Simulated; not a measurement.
# NbN/AlN/TiC: predicting the conductance of a thicker barrier

**Method.** Plane waves with PAW datasets, PBE. Interfaces are relaxed in a short slab (with D3(BJ) where the barrier is layered), set between ideal electrode layers that go on as semi-infinite leads, and the zero-bias conductance G at 300 K comes from T(E) on a typed mesh. The error is the largest of the program's estimates from energy step, mesh, the leads' potential steps and neutrality; its separate bound for narrow resonances between the energies solved isn't counted and can be far larger. The lower electrode is NbN (rock salt 111), the upper TiC (rock salt 111) and the barrier AlN (wurtzite 0001), on a net of side 3.125 Å; d is the distance between the electrodes' last planes.

What is known so far:

```
planes in the barrier  d (Å)  G (S/m²)  error (%)  lead step (meV)
                    4   6.67   6.48e13         26               33
                    8  11.73   1.22e12         71               32
                   12  16.80   2.62e10         70               31
```

**Question.** A further run has 16 planes, d = 21.87 Å. Fit G ∝ exp(−βd) to the rows shown and predict its conductance.

A: Take y = ln G: 31.80, 27.83 and 23.99. The means are d = 11.73 Å and y = 27.87; Σ(Δd Δy) = −39.58 and Σ(Δd)² = 51.31, so the slope is −0.771 Å⁻¹ (β = 0.771 Å⁻¹). At d = 21.87 Å, y = 27.87 − 0.771 × 10.14 = 20.05, or G = 5.12e8 S/m².

**The withheld run.** The run gave 4.60e8 S/m², with an error estimate of 93 % and a lead step of 31 meV. The prediction is 1.11 times that, too high by 11 %. That lies within the runs' own error estimates, carried through the fit.

**Limits.** The interfaces are ideal, one cell wide, strained to a common net and relaxed from one registry with their symmetry kept. PBE's gaps are too small, so true decay constants are likely larger where the Fermi level lies deep in a gap. No spin-orbit coupling, phonons, disorder or image charges enter. The rows shown are chosen by tests on error estimates (under 100 to 120 %), lead steps (under 150 meV, though the program warns over 25), intact interfaces and, for fits, a steady trend in the rows shown; the data set holds 414 series of this kind, and not all pass.

Measured cost of this study's runs, whether or not they are used above (PBE, cutoff 420 eV), all on 4 threads of Arm Neoverse N1, shared host:

| run | formula | atoms | k-mesh | wall time |
| --- | --- | --- | --- | --- |
| cell relaxation | NbN | 6 | 12×12×4 | 10 s |
| cell relaxation | TiC | 6 | 12×12×4 | 9.5 s |
| relaxation of atoms | TiNbAl2CN3 | 16 | 8×8×1 | 93 s |
| SCF and transmission | Ti7Nb8Al2C8N9 | 34 | 12×12×1 | 5.5 min |
| SCF and transmission | Ti7Nb8Al4C8N11 | 38 | 12×12×1 | 6.9 min |
| SCF and transmission | Ti7Nb8Al6C8N13 | 42 | 12×12×1 | 7.6 min |
| SCF and transmission | Ti7Nb8Al8C8N15 | 46 | 12×12×1 | 8.8 min |

[Logs are printed without paths, hosts, clocks, repeated set-up lines and the standing remarks that a program may print on its own settings, such as how far it seeks lower states.]
